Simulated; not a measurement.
# Dielectric response of AlP (110) films, part 2 of 5

How well do thin zincblende AlP (110) films screen a perpendicular field?

Plane-wave DFT, PBE, built-in PAW (the session's first sound run).

So far. Step 2 (Relaxation, 10 atoms, units 5): The gap is 0.99 eV, with the valence edge 5.65 eV and the conduction edge 4.66 eV under the upper vacuum level.

### Step 3. Single point on the relaxed film, 10 atoms, units 5

The film was relaxed beforehand; a single point on the relaxed positions gives its levels and potential.

input.yaml reads:

```yaml
crystal:
  lattice:
    - [3.86080303, 0.0, 0.0]
    - [0.0, 5.46, 0.0]
    - [0.0, 0.0, 25.7216060506]
  atoms:
    - { symbol: Al, position: [0.5, 0.5536717979, 0.3651336577] }
    - { symbol: P, position: [0.0, 0.7595396469, 0.340475284] }
    - { symbol: Al, position: [0.0, -0.0253419146, 0.4209135684] }
    - { symbol: P, position: [0.5, 0.2282227919, 0.4241783838] }
    - { symbol: Al, position: [0.5, 0.4804843167, 0.5000000053] }
    - { symbol: P, position: [0.0, 0.7373306034, 0.4999999839] }
    - { symbol: Al, position: [0.0, -0.0253418353, 0.5790864488] }
    - { symbol: P, position: [0.5, 0.228222872, 0.5758215917] }
    - { symbol: Al, position: [0.5, 0.5536719105, 0.6348663588] }
    - { symbol: P, position: [0.0, 0.7595398105, 0.6595247176] }
kpoints:
  mp_grid: { grid: [8, 6, 1] }
hamiltonian:
  xc: pbe
scf:
  occupations: { method: fixed }
  convergence: { dr2_threshold: 1.0e-09 }
efield:
  axis: 3
  dipole_correction: true
  ramp_position: 0.97
  ramp_width: 0.06
output:
  eigenvalues: true
  write_potential: true
  write_density: true
  volumetric_format: npy
```

Launch:

```sh
$ dft run input.yaml --threads 4 --pin off --max-ram 12288MiB --backend cpu --events-out ev --progress --plain --runs-dir out
```

Numbers of over 12 decimals in the logs are rounded to 6 here.

The log of the run:

```text
[...]
Crystal: 10 atoms, lattice volume = 542.211 Å³
Basis set: ecut = 420 eV, 10639 PW (Γ)
Bands: 30, of which v1, the nominal top of the filled ones, is band 20 counted from 1 (19 counted from 0)
Symmetry: 2 space group operations
k-points: 20 of 48 (time reversal used)
[...]
SCF iter   1: F=—  HF=-6469.830962 eV  |F-HF|=—  |Δ(HF+E_count)|=         —  Δρ=1.50e-3  dr2=7.82e-2  ethr=1.77e-3  p=0.000 e·Å  D=1.52e-7 V/Å  ΔV_dip=-0.00 eV  dr2_dipole=1.47e-8  V_vac-E_F(+/−)=5.44/5.44 eV  ⟨swp⟩=6.4  Hψ=3081  notcnv=0  defer=158
[...]
SCF iter   2: F=—  HF=-6469.825535 eV  |F-HF|=—  |Δ(HF+E_count)|=   5.43e-3  Δρ=9.87e-4  dr2=1.83e-2  ethr=1.95e-4  p=0.000 e·Å  D=2.10e-5 V/Å  ΔV_dip=-0.00 eV  dr2_dipole=4.75e-8  V_vac-E_F(+/−)=5.70/5.70 eV  ⟨swp⟩=4.0  Hψ=1139  notcnv=0  defer=160
density mixer auto → msr1: gapped (density of states about μ 0.16 of a free-electron gas's, 46 screened modes)
SCF iter   3: F=—  HF=-6469.823604 eV  |F-HF|=—  |Δ(HF+E_count)|=   1.93e-3  Δρ=4.67e-4  dr2=1.47e-3  ethr=4.57e-5  p=-0.000 e·Å  D=-3.58e-6 V/Å  ΔV_dip=0.00 eV  dr2_dipole=2.52e-9  V_vac-E_F(+/−)=5.63/5.63 eV  ⟨swp⟩=2.9  Hψ=756  notcnv=0  defer=160
[...]
SCF iter  10: F=-6469.824248 eV  HF=-6469.824248 eV  |F-HF|=1.11e-10  |Δ(HF+E_count)|=   1.93e-9  Δρ=1.19e-7  dr2=2.26e-10  ethr=2.50e-12  p=-0.000 e·Å  D=-2.56e-7 V/Å  ΔV_dip=0.00 eV  dr2_dipole=2.53e-11  V_vac-E_F(+/−)=5.65/5.65 eV  ⟨swp⟩=18.0  Hψ=4427  notcnv=0
SCF 1 converged in 10 iterations: F = -6469.824248 eV  dr2 = 2.26e-10
[...]
SCF converged after 10 iterations
Free energy (F): -6469.824248 eV
[...]
Internal energy: -6469.824248 eV  (E = F + TS)
E sigma→0 (E₀):  -6469.824248 eV
Fermi energy:    -1.615759 eV
Dipole field:    D = 0.000004 V/Å  (p = 0.000012 e·Å, saw-weighted, corrected)
Work function:   Φ+ = 5.6491 eV   Φ− = 5.6492 eV
[...]
--- Band table (eV; the first three rows and the last of 20) ---
  k-point 0: bands = [... 16 lower, -2.0080, -1.8928, -1.8866, -1.6158, 0.1678, 0.8727, 0.8778, 1.5270, ... 6 higher]
  k-point 1: bands = [... 16 lower, -2.1288, -1.9737, -1.8521, -1.7996, 0.3062, 0.9857, 1.1249, 1.5889, ... 6 higher]
  k-point 2: bands = [... 16 lower, -2.2108, -2.1897, -2.1416, -1.8401, 0.6558, 1.1513, 1.3021, 1.5096, ... 6 higher]
  k-point 19: bands = [... 16 lower, -2.9327, -2.6909, -2.0368, -1.8881, 0.3828, 1.0717, 1.7765, 2.1205, ... 6 higher]
```

Run time: 11 s. Hardware: 4 threads of Arm Neoverse V2, shared host; peak memory 0.95 GiB; 41 s of CPU time.

This step gave:

| Item | Value |
| --- | --- |
| dipole along the normal | 1.16e-5 e·Å |

Running mean over 1.93 Å of the planar mean; the ramp of the sawtooth is left out. Table of electron's electrostatic potential energy less the highest filled level by z:

z (Å), electron's electrostatic potential energy less the highest filled level (eV) and a bar from the least value:
```
        4       5.65 ##############################
        5       5.65 ##############################
        6       5.62 ##############################
        7       5.18 ############################
        8       1.44 ################
        9      -2.04 #####
       10      -3.05 #
       11      -3.24 #
       12      -2.64 ###
       13      -2.69 ###
       14      -2.70 ###
       15      -3.49 
       16      -2.86 ##
       17      -1.39 #######
       18       2.89 #####################
       19       5.43 #############################
       20       5.64 ##############################
       21       5.65 ##############################
       22       5.65 ##############################
```

The gap is 0.99 eV, with the valence edge 5.65 eV and the conduction edge 4.66 eV under the upper vacuum level.

### Step 4. Single point, 10 atoms, units 5, field 0.05 V/Å

A sawtooth potential applies the field, turning back in the middle of the vacuum. With the dipole correction the typed value is the field outside the slab. The induced dipole is small, so the SCF threshold is tight.

Edit input.yaml of step 3 so:

```diff
@@ -22,3 +22,3 @@
   occupations: { method: fixed }
-  convergence: { dr2_threshold: 1.0e-09 }
+  convergence: { dr2_threshold: 1.0e-10 }
 efield:
@@ -28,4 +28,4 @@
   ramp_width: 0.06
+  amplitude: 0.05
 output:
-  eigenvalues: true
   write_potential: true
```

The log of the run:

```text
[...]
Crystal: 10 atoms, lattice volume = 542.211 Å³
Basis set: ecut = 420 eV, 10639 PW (Γ)
Bands: 30, of which v1, the nominal top of the filled ones, is band 20 counted from 1 (19 counted from 0)
Symmetry: 2 space group operations
k-points: 20 of 48 (time reversal used)
[...]
SCF iter   1: F=—  HF=-6472.244709 eV  |F-HF|=—  |Δ(HF+E_count)|=         —  Δρ=2.98e-2  dr2=8.19e0  ethr=3.10e-3  p=0.059 e·Å  D=1.97e-2 V/Å  ΔV_dip=-0.51 eV  dr2_dipole=2.39e-4  V_vac-E_F(+/−)=8.10/7.43 eV  ⟨swp⟩=6.8  Hψ=3107  notcnv=0  defer=153
[...]
SCF iter  13: F=-6469.825617 eV  HF=-6469.825617 eV  |F-HF|=5.55e-11  |Δ(HF+E_count)|=  8.68e-10  Δρ=7.37e-8  dr2=4.46e-11  ethr=1.00e-12  p=0.055 e·Å  D=1.83e-2 V/Å  ΔV_dip=-0.47 eV  dr2_dipole=9.79e-14  V_vac-E_F(+/−)=5.99/5.28 eV  ⟨swp⟩=15.9  Hψ=4384  notcnv=0
SCF 1 converged in 13 iterations: F = -6469.825617 eV  dr2 = 4.46e-11
[...]
SCF converged after 13 iterations
[...]
Free energy (F): -6469.825617 eV
[...]
Internal energy: -6469.825617 eV  (E = F + TS)
E sigma→0 (E₀):  -6469.825617 eV
Fermi energy:    -1.615472 eV
Dipole field:    D = 0.018276 V/Å  (p = 0.054762 e·Å, saw-weighted, corrected)
Work function:   not extracted (applied field tilts the vacuum); planar V_es + V_field profile in the machine report
[...]
--- Band table (eV; the first three rows and the last of 20) ---
  k-point 0: bands = [... 16 lower, -2.0088, -1.8930, -1.8857, -1.6155, 0.1674, 0.8687, 0.8812, 1.5263, ... 6 higher]
  k-point 1: bands = [... 16 lower, -2.1291, -1.9740, -1.8517, -1.7991, 0.3059, 0.9854, 1.1244, 1.5886, ... 6 higher]
  k-point 2: bands = [... 16 lower, -2.2138, -2.1857, -2.1420, -1.8396, 0.6553, 1.1513, 1.3005, 1.5107, ... 6 higher]
  k-point 19: bands = [... 16 lower, -2.9332, -2.6908, -2.0377, -1.8870, 0.3822, 1.0721, 1.7763, 2.1187, ... 6 higher]
```

It took 12 s on 4 threads; peak memory 0.93 GiB; 46 s of CPU time.

This step gave:

| Item | Value |
| --- | --- |
| gap on the k-mesh | 0.9868 eV |
| dipole along the normal | 0.05476 e·Å |

The dipole is 0.0548 e·Å, and the gap on the mesh 0.987 eV.

### Step 5. Atoms held, 10 atoms, units 5, field -0.05 V/Å

Edit input.yaml of step 4 so:

```diff
@@ -28,3 +28,3 @@
   ramp_width: 0.06
-  amplitude: 0.05
+  amplitude: -0.05
 output:
```

The log of the run:

```text
[...]
Crystal: 10 atoms, lattice volume = 542.211 Å³
Basis set: ecut = 420 eV, 10639 PW (Γ)
Bands: 30, of which v1, the nominal top of the filled ones, is band 20 counted from 1 (19 counted from 0)
Symmetry: 2 space group operations
k-points: 20 of 48 (time reversal used)
[...]
k-point 0: bands = [... 16 lower, -2.0088, -1.8930, -1.8857, -1.6155, 0.1674, 0.8687, 0.8812, 1.5263, ... 6 higher]
  k-point 1: bands = [... 16 lower, -2.1291, -1.9740, -1.8517, -1.7991, 0.3059, 0.9854, 1.1244, 1.5886, ... 6 higher]
  k-point 2: bands = [... 16 lower, -2.2138, -2.1857, -2.1420, -1.8396, 0.6553, 1.1513, 1.3005, 1.5107, ... 6 higher]
  k-point 19: bands = [... 16 lower, -2.9332, -2.6908, -2.0377, -1.8870, 0.3822, 1.0721, 1.7763, 2.1187, ... 6 higher]
[key lines of the parts left out:]
SCF converged after 13 iterations
Free energy (F): -6469.825617 eV
Fermi energy:    -1.615472 eV
Dipole field:    D = -0.018275 V/Å  (p = -0.054761 e·Å, saw-weighted, corrected)
```

Elapsed: 12 s, on 4 threads; peak memory 0.93 GiB.

The dipole is -0.0548 e·Å, and the gap on the mesh 0.987 eV.

### Step 6. Response with the atoms held, 10 atoms, units 5

This step: plane-wave DFT, PBE, built-in PAW; response to a field along the normal, atoms held.

The two fields give this film's response with the atoms held: the electronic part.

Numbers from this step:

- equivalent conductor thickness p/(ε₀AE): 9.401 Å
- distance between the outer atoms: 8.206 Å
- thickness: 9.652 Å
- inner field over outer field: 0.1066
- local ε in the middle: 9.385

Local field over the applied field, running mean. From the potentials at -0.05 and 0.05 V/Å; running mean over 1.93 Å, taken twice. Table of local field over applied field by z:

```tsv
z (Å)	local field over applied field
4	0.999
5	0.992
6	0.942
7	0.760
8	0.442
9	0.178
10	0.0951
11	0.107
12	0.109
13	0.105
14	0.111
15	0.102
16	0.102
17	0.234
18	0.535
19	0.828
20	0.965
21	0.995
```

The induced electron density oscillates, so the rows of the table below give means over windows of 1 Å about each position, cut where the curve ends. Its maxima inside the range that stand out by 2 % of the span (Å: e/Å³ per V/Å): 7.9: 0.00310, 9.3: 9.2e-4, 11.4: 7.3e-4, 13.3: 5.6e-4, 15.4: 9.0e-4, 16.9: -7.2e-4. Its minima: 8.9: 7.1e-4, 10.3: -9.0e-4, 12.4: -5.6e-4, 14.3: -7.3e-4, 16.4: -9.2e-4, 17.9: -0.00310.

Electrons, planar mean, per unit field. The induced electron density by z; means over each step:

z (Å), induced electron density (e/Å³ per V/Å) and a bar from the least value:
```
        4    0.00000 ################
        5    0.00004 ################
        6    0.00029 #################
        7    0.00155 ########################
        8    0.00254 ##############################
        9    0.00085 ####################
       10   -0.00039 #############
       11    0.00001 ################
       12    0.00002 ################
       13    0.00014 ################
       14   -0.00033 ##############
       15    0.00040 ##################
       16   -0.00007 ###############
       17   -0.00112 #########
       18   -0.00271 
       19   -0.00103 ##########
       20   -0.00017 ###############
       21   -0.00002 ###############
```

By hand: between -0.05 and 0.05 V/Å the dipole changes by 0.1095 e·Å, a slope of 1.095 e·Å²/V. A perfect conductor of thickness t has p = ε₀AEt, so t = 180.95 × 1.095 / 21.080 = 9.40 Å (e/ε₀ = 180.95 V·Å, A in Å²).

The induced dipole is that of a conductor 9.40 Å thick.

### Step 7. Relaxing in the field, 10 atoms, field 0.05 V/Å

This step: plane-wave DFT, PBE, built-in PAW.

Now the atoms may follow the field. A weak field makes forces of meV/Å to tens of meV/Å, so the force tolerance is set well below the usual one.

Edit input.yaml of step 5 so:

```diff
@@ -28,3 +28,6 @@
   ramp_width: 0.06
-  amplitude: -0.05
+  amplitude: 0.05
+relax:
+  f_tol: 0.0006
+  max_steps: 70
 output:
```

The log of the run:

```text
[...]
Crystal: 10 atoms, lattice volume = 542.211 Å³
Basis set: ecut = 420 eV, 10639 PW (Γ), exchange–correlation on 54×80×360 points (8 copies of the dense FFT grid, shifted against one another)
Bands: 30, of which v1, the nominal top of the filled ones, is band 20 counted from 1 (19 counted from 0)
Symmetry: 2 space group operations
k-points: 20 of 48 (time reversal used)
[...]
SCF iter   1: F=—  HF=-6472.244623 eV  |F-HF|=—  |Δ(HF+E_count)|=         —  Δρ=2.98e-2  dr2=8.19e0  ethr=3.10e-3  p=0.059 e·Å  D=1.97e-2 V/Å  ΔV_dip=-0.51 eV  dr2_dipole=2.39e-4  V_vac-E_F(+/−)=8.10/7.43 eV  ⟨swp⟩=6.8  Hψ=3107  notcnv=0  defer=153
[...]
SCF iter  13: F=-6469.825602 eV  HF=-6469.825602 eV  |F-HF|=5.46e-11  |Δ(HF+E_count)|=  8.62e-10  Δρ=7.35e-8  dr2=4.44e-11  ethr=1.00e-12  p=0.055 e·Å  D=1.83e-2 V/Å  ΔV_dip=-0.47 eV  dr2_dipole=8.35e-14  V_vac-E_F(+/−)=5.99/5.28 eV  ⟨swp⟩=6.7  Hψ=3620  notcnv=0
SCF 1 converged in 13 iterations: F = -6469.825602 eV  dr2 = 4.44e-11
[...]
relax step   1: F+E_penalty+E_count = -6469.82560171 eV  Δ(F+E_penalty+E_count) = +0.000e0 eV  max|allowed force component| = 1.548e-2 eV/Å  Δτ_max = 0.0000 Å  (13 SCF iters, accepted)
[...]
SCF iter   7: F=-6469.825635 eV  HF=-6469.825635 eV  |F-HF|=3.00e-11  |Δ(HF+E_count)|=  5.25e-10  Δρ=1.14e-7  dr2=8.33e-11  ethr=1.00e-12  p=0.056 e·Å  D=1.87e-2 V/Å  ΔV_dip=-0.48 eV  dr2_dipole=8.26e-12  V_vac-E_F(+/−)=5.98/5.28 eV  ⟨swp⟩=8.1  Hψ=3253  notcnv=0
SCF 2 converged in 7 iterations: F = -6469.825635 eV  dr2 = 8.33e-11
relax step   2: F+E_penalty+E_count = -6469.82563490 eV  Δ(F+E_penalty+E_count) = -3.318e-5 eV  max|allowed force component| = 3.107e-3 eV/Å  Δτ_max = 0.0012 Å  (7 SCF iters, accepted)
SCF iter   1: F=—  HF=-6469.825721 eV  |F-HF|=—  |Δ(HF+E_count)|=         —  Δρ=3.22e-5  dr2=8.86e-6  ethr=3.51e-7  p=0.056 e·Å  D=1.87e-2 V/Å  ΔV_dip=-0.48 eV  dr2_dipole=1.22e-6  V_vac-E_F(+/−)=5.98/5.28 eV  ⟨swp⟩=2.4  Hψ=1356  notcnv=0  defer=159
[...]
SCF iter   7: F=-6469.825638 eV  HF=-6469.825638 eV  |F-HF|=1.91e-11  |Δ(HF+E_count)|=  1.68e-10  Δρ=5.16e-8  dr2=1.91e-11  ethr=1.00e-12  p=0.056 e·Å  D=1.88e-2 V/Å  ΔV_dip=-0.48 eV  dr2_dipole=3.63e-14  V_vac-E_F(+/−)=5.98/5.29 eV  ⟨swp⟩=7.5  Hψ=3017  notcnv=0
SCF 3 converged in 7 iterations: F = -6469.825638 eV  dr2 = 1.91e-11
relax step   3: F+E_penalty+E_count = -6469.82563808 eV  Δ(F+E_penalty+E_count) = -3.185e-6 eV  max|allowed force component| = 4.123e-4 eV/Å  Δτ_max = 0.0010 Å  (7 SCF iters, accepted)
NSCF: frozen V_eff on 20 k-points
[...]
SCF converged after 7 iterations
[...]
Free energy (F): -6469.825638 eV
[...]
Internal energy: -6469.825638 eV  (E = F + TS)
E sigma→0 (E₀):  -6469.825638 eV
Fermi energy:    -1.615593 eV
Dipole field:    D = 0.018764 V/Å  (p = 0.056225 e·Å, saw-weighted, corrected)
Work function:   not extracted (applied field tilts the vacuum); planar V_es + V_field profile in the machine report
[...]
--- Forces (eV/Å), atoms counted from 1 ---
  atom   1  Al     0.00000000     0.00012957    -0.00012081
  atom   2  P      0.00000000    -0.00006595     0.00030050
  atom   3  Al     0.00000000     0.00003697    -0.00039000
  atom   4  P      0.00000000     0.00024083     0.00016625
  atom   5  Al     0.00000000    -0.00000077     0.00025238
  atom   6  P      0.00000000    -0.00000131    -0.00016346
  atom   7  Al     0.00000000    -0.00003663    -0.00041227
  atom   8  P      0.00000000    -0.00023315     0.00016843
  atom   9  Al     0.00000000    -0.00012308    -0.00010081
  atom  10  P      0.00000000     0.00005299     0.00029963
  max |Σ_I F_I| component: 5.31e-7 eV/Å
--- Band table (eV; the first three rows and the last of 20) ---
  k-point 0: bands = [... 16 lower, -2.0087, -1.8930, -1.8860, -1.6156, 0.1674, 0.8694, 0.8806, 1.5263, ... 6 higher]
  k-point 1: bands = [... 16 lower, -2.1292, -1.9739, -1.8519, -1.7993, 0.3059, 0.9855, 1.1246, 1.5885, ... 6 higher]
  k-point 2: bands = [... 16 lower, -2.2128, -2.1872, -2.1419, -1.8398, 0.6554, 1.1512, 1.3011, 1.5101, ... 6 higher]
  k-point 19: bands = [... 16 lower, -2.9330, -2.6909, -2.0376, -1.8874, 0.3825, 1.0718, 1.7763, 2.1190, ... 6 higher]
--- Relaxed structure (3 steps of the walk, 3 accepted, 0 SCFs on fresh bases) ---
  F+E_penalty+E_count = -6469.82563808 eV   max|allowed force component| = 4.123e-4 eV/Å
  atoms:
    - { symbol: Al, position: [0.5, 0.553700, 0.365182] }
    - { symbol: P, position: [0.0, 0.759457, 0.340443] }
    - { symbol: Al, position: [0.0, -0.025319, 0.420916] }
    - { symbol: P, position: [0.5, 0.228201, 0.424171] }
    - { symbol: Al, position: [0.5, 0.480472, 0.500025] }
    - { symbol: P, position: [0.0, 0.737322, 0.499954] }
    - { symbol: Al, position: [0.0, -0.025367, 0.579088] }
    - { symbol: P, position: [0.5, 0.228245, 0.575814] }
    - { symbol: Al, position: [0.5, 0.553653, 0.634915] }
    - { symbol: P, position: [0.0, 0.759636, 0.659493] }
```

Run time: 21 s. Hardware: 4 threads; peak memory 0.86 GiB; 83 s of CPU time.

Hardly anything moved in the relaxation; the energy changed by under 0.2 meV an atom.

Numbers from this step:

```
gap on the k-mesh       : 0.9870 eV
dipole along the normal : 0.05623 e·Å
```

The relaxation took 3 steps and lowered the energy by 3.6e-5 eV; the largest force on the free atoms ends at 4.1e-4 eV/Å.

The dipole is 0.0562 e·Å, and the gap on the mesh 0.987 eV.

### Step 8. Field on, atoms free, 10 atoms, field -0.05 V/Å

The opposite sign, again from the field-free geometry; the difference of the two cancels what relaxes without a field.

Edit input.yaml of step 7 so:

```diff
@@ -28,3 +28,3 @@
   ramp_width: 0.06
-  amplitude: 0.05
+  amplitude: -0.05
 relax:
```

The log of the run:

```text
[...]
Crystal: 10 atoms, lattice volume = 542.211 Å³
Basis set: ecut = 420 eV, 10639 PW (Γ), exchange–correlation on 54×80×360 points (8 copies of the dense FFT grid, shifted against one another)
Bands: 30, of which v1, the nominal top of the filled ones, is band 20 counted from 1 (19 counted from 0)
Symmetry: 2 space group operations
k-points: 20 of 48 (time reversal used)
[...]
- { symbol: Al, position: [0.0, -0.025367, 0.420912] }
    - { symbol: P, position: [0.5, 0.228245, 0.424186] }
    - { symbol: Al, position: [0.5, 0.480472, 0.499975] }
    - { symbol: P, position: [0.0, 0.737322, 0.500046] }
    - { symbol: Al, position: [0.0, -0.025319, 0.579084] }
    - { symbol: P, position: [0.5, 0.228201, 0.575829] }
    - { symbol: Al, position: [0.5, 0.553700, 0.634818] }
    - { symbol: P, position: [0.0, 0.759457, 0.659557] }
[key lines of the parts left out:]
SCF converged after 7 iterations
Free energy (F): -6469.825638 eV
Fermi energy:    -1.615593 eV
Dipole field:    D = -0.018764 V/Å  (p = -0.056225 e·Å, saw-weighted, corrected)
```

Run time: 21 s. Hardware: 4 threads; peak memory 0.86 GiB.

Hardly anything moved in the relaxation; the energy changed by under 0.2 meV an atom.

The relaxation took 3 steps and lowered the energy by 3.6e-5 eV; the largest force on the free atoms ends at 4.1e-4 eV/Å.

The dipole is -0.0562 e·Å, and the gap on the mesh 0.987 eV.

### Step 9. Response with the atoms relaxed, 10 atoms, units 5

This step: plane-wave DFT, PBE, built-in PAW; response to a field along the normal, atoms relaxed.

The two relaxed runs give the static response.

Numbers from this step:

```yaml
equivalent_conductor_thickness_p_eps_0ae: 9.653 Å
inner_field_over_outer_field: 0.1143
local_eps_in_the_middle: 8.748
```

Local field over the applied field, running mean. From the potentials at -0.05 and 0.05 V/Å; running mean over 1.93 Å, taken twice. Table of local field over applied field by z:

```tsv
z (Å)	local field over applied field
4.0	0.999
4.5	0.997
5.0	0.991
5.5	0.976
6.0	0.937
6.5	0.857
7.0	0.751
7.5	0.616
8.0	0.457
8.5	0.299
9.0	0.150
9.5	0.0505
10.0	0.0244
10.5	0.0411
11.0	0.0681
11.5	0.102
12.0	0.106
12.5	0.117
13.0	0.126
13.5	0.107
14.0	0.109
14.5	0.0844
15.0	0.0513
15.5	0.0306
16.0	0.0296
16.5	0.0986
17.0	0.229
17.5	0.387
18.0	0.548
18.5	0.695
19.0	0.813
19.5	0.906
20.0	0.963
20.5	0.986
21.0	0.995
21.5	0.998
```

The induced dipole is that of a conductor 9.65 Å thick.

(Part 2 of 5 ends here.)

[Logs are printed without paths, hosts, clocks, repeated set-up lines and the standing remarks that a program may print on its own settings, such as how far it seeks lower states.]

[Hosts, paths, dates, database ids (printed as entryN), source tags and the programs' standing remarks are cut or masked in the printed files.]

[Maps of the electrostatic potential energy from the program leave out the sawtooth potential of an applied field or a dipole correction, so their vacuum need not be flat; planar profiles and work functions include it.]
